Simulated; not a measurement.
# Calculated records

Some values are withheld and marked by numbers in brackets.

```xyz
7
Lattice="3.550 -2.510 0.000 3.550 2.510 0.000 0.000 0.000 39.298" Properties=species:S:1:pos:R:3 subject="How Ba(110) screens a field" method="plane-wave DFT, r2SCAN, built-in PAW (and 1 further level or step)" program="unnamed code" settings_of_one_run="cutoff 500 eV, 12×12×1 k-mesh, smearing width 0.1 eV, metal Ba, face 110, 7 layers" cost="8 runs, 31 min in all on 4 threads of Arm Neoverse N1, shared host (the runs of this entry)" notes="The program’s warnings: xc potential rough in thin density. The atoms are held at bulk positions with the tabulated experimental lattice constant." work_function="2.43 eV" image_plane_upper_face="[1]" induced_electrons_on_the_upper_face_over_eps_0e="-0.995" equivalent_conductor_thickness_p_eps_0ae="27.4 Å" inner_field_over_outer_field="5.6e-4"
Ba    0.000    0.000    9.000
Ba    3.550    0.000   12.550
Ba    0.000    0.000   16.099
Ba    3.550    0.000   19.649
Ba    0.000    0.000   23.199
Ba    3.550    0.000   26.748
Ba    0.000    0.000   30.298
```

Q: Give the missing entries.

[1] image plane, upper face (Ba(110)): 3.03 Å. The induced charge has its centre 3.03 Å outside the outermost atoms; this is the plane from which a capacitor's gap or an image potential counts.

[Logs are printed without paths, hosts, clocks, repeated set-up lines and the standing remarks that a program may print on its own settings, such as how far it seeks lower states.]

[Hosts, paths, dates, database ids (printed as entryN), source tags and the programs' standing remarks are cut or masked in the printed files.]

[Maps of the electrostatic potential energy from the program leave out the sawtooth potential of an applied field or a dipole correction, so their vacuum need not be flat; planar profiles and work functions include it.]
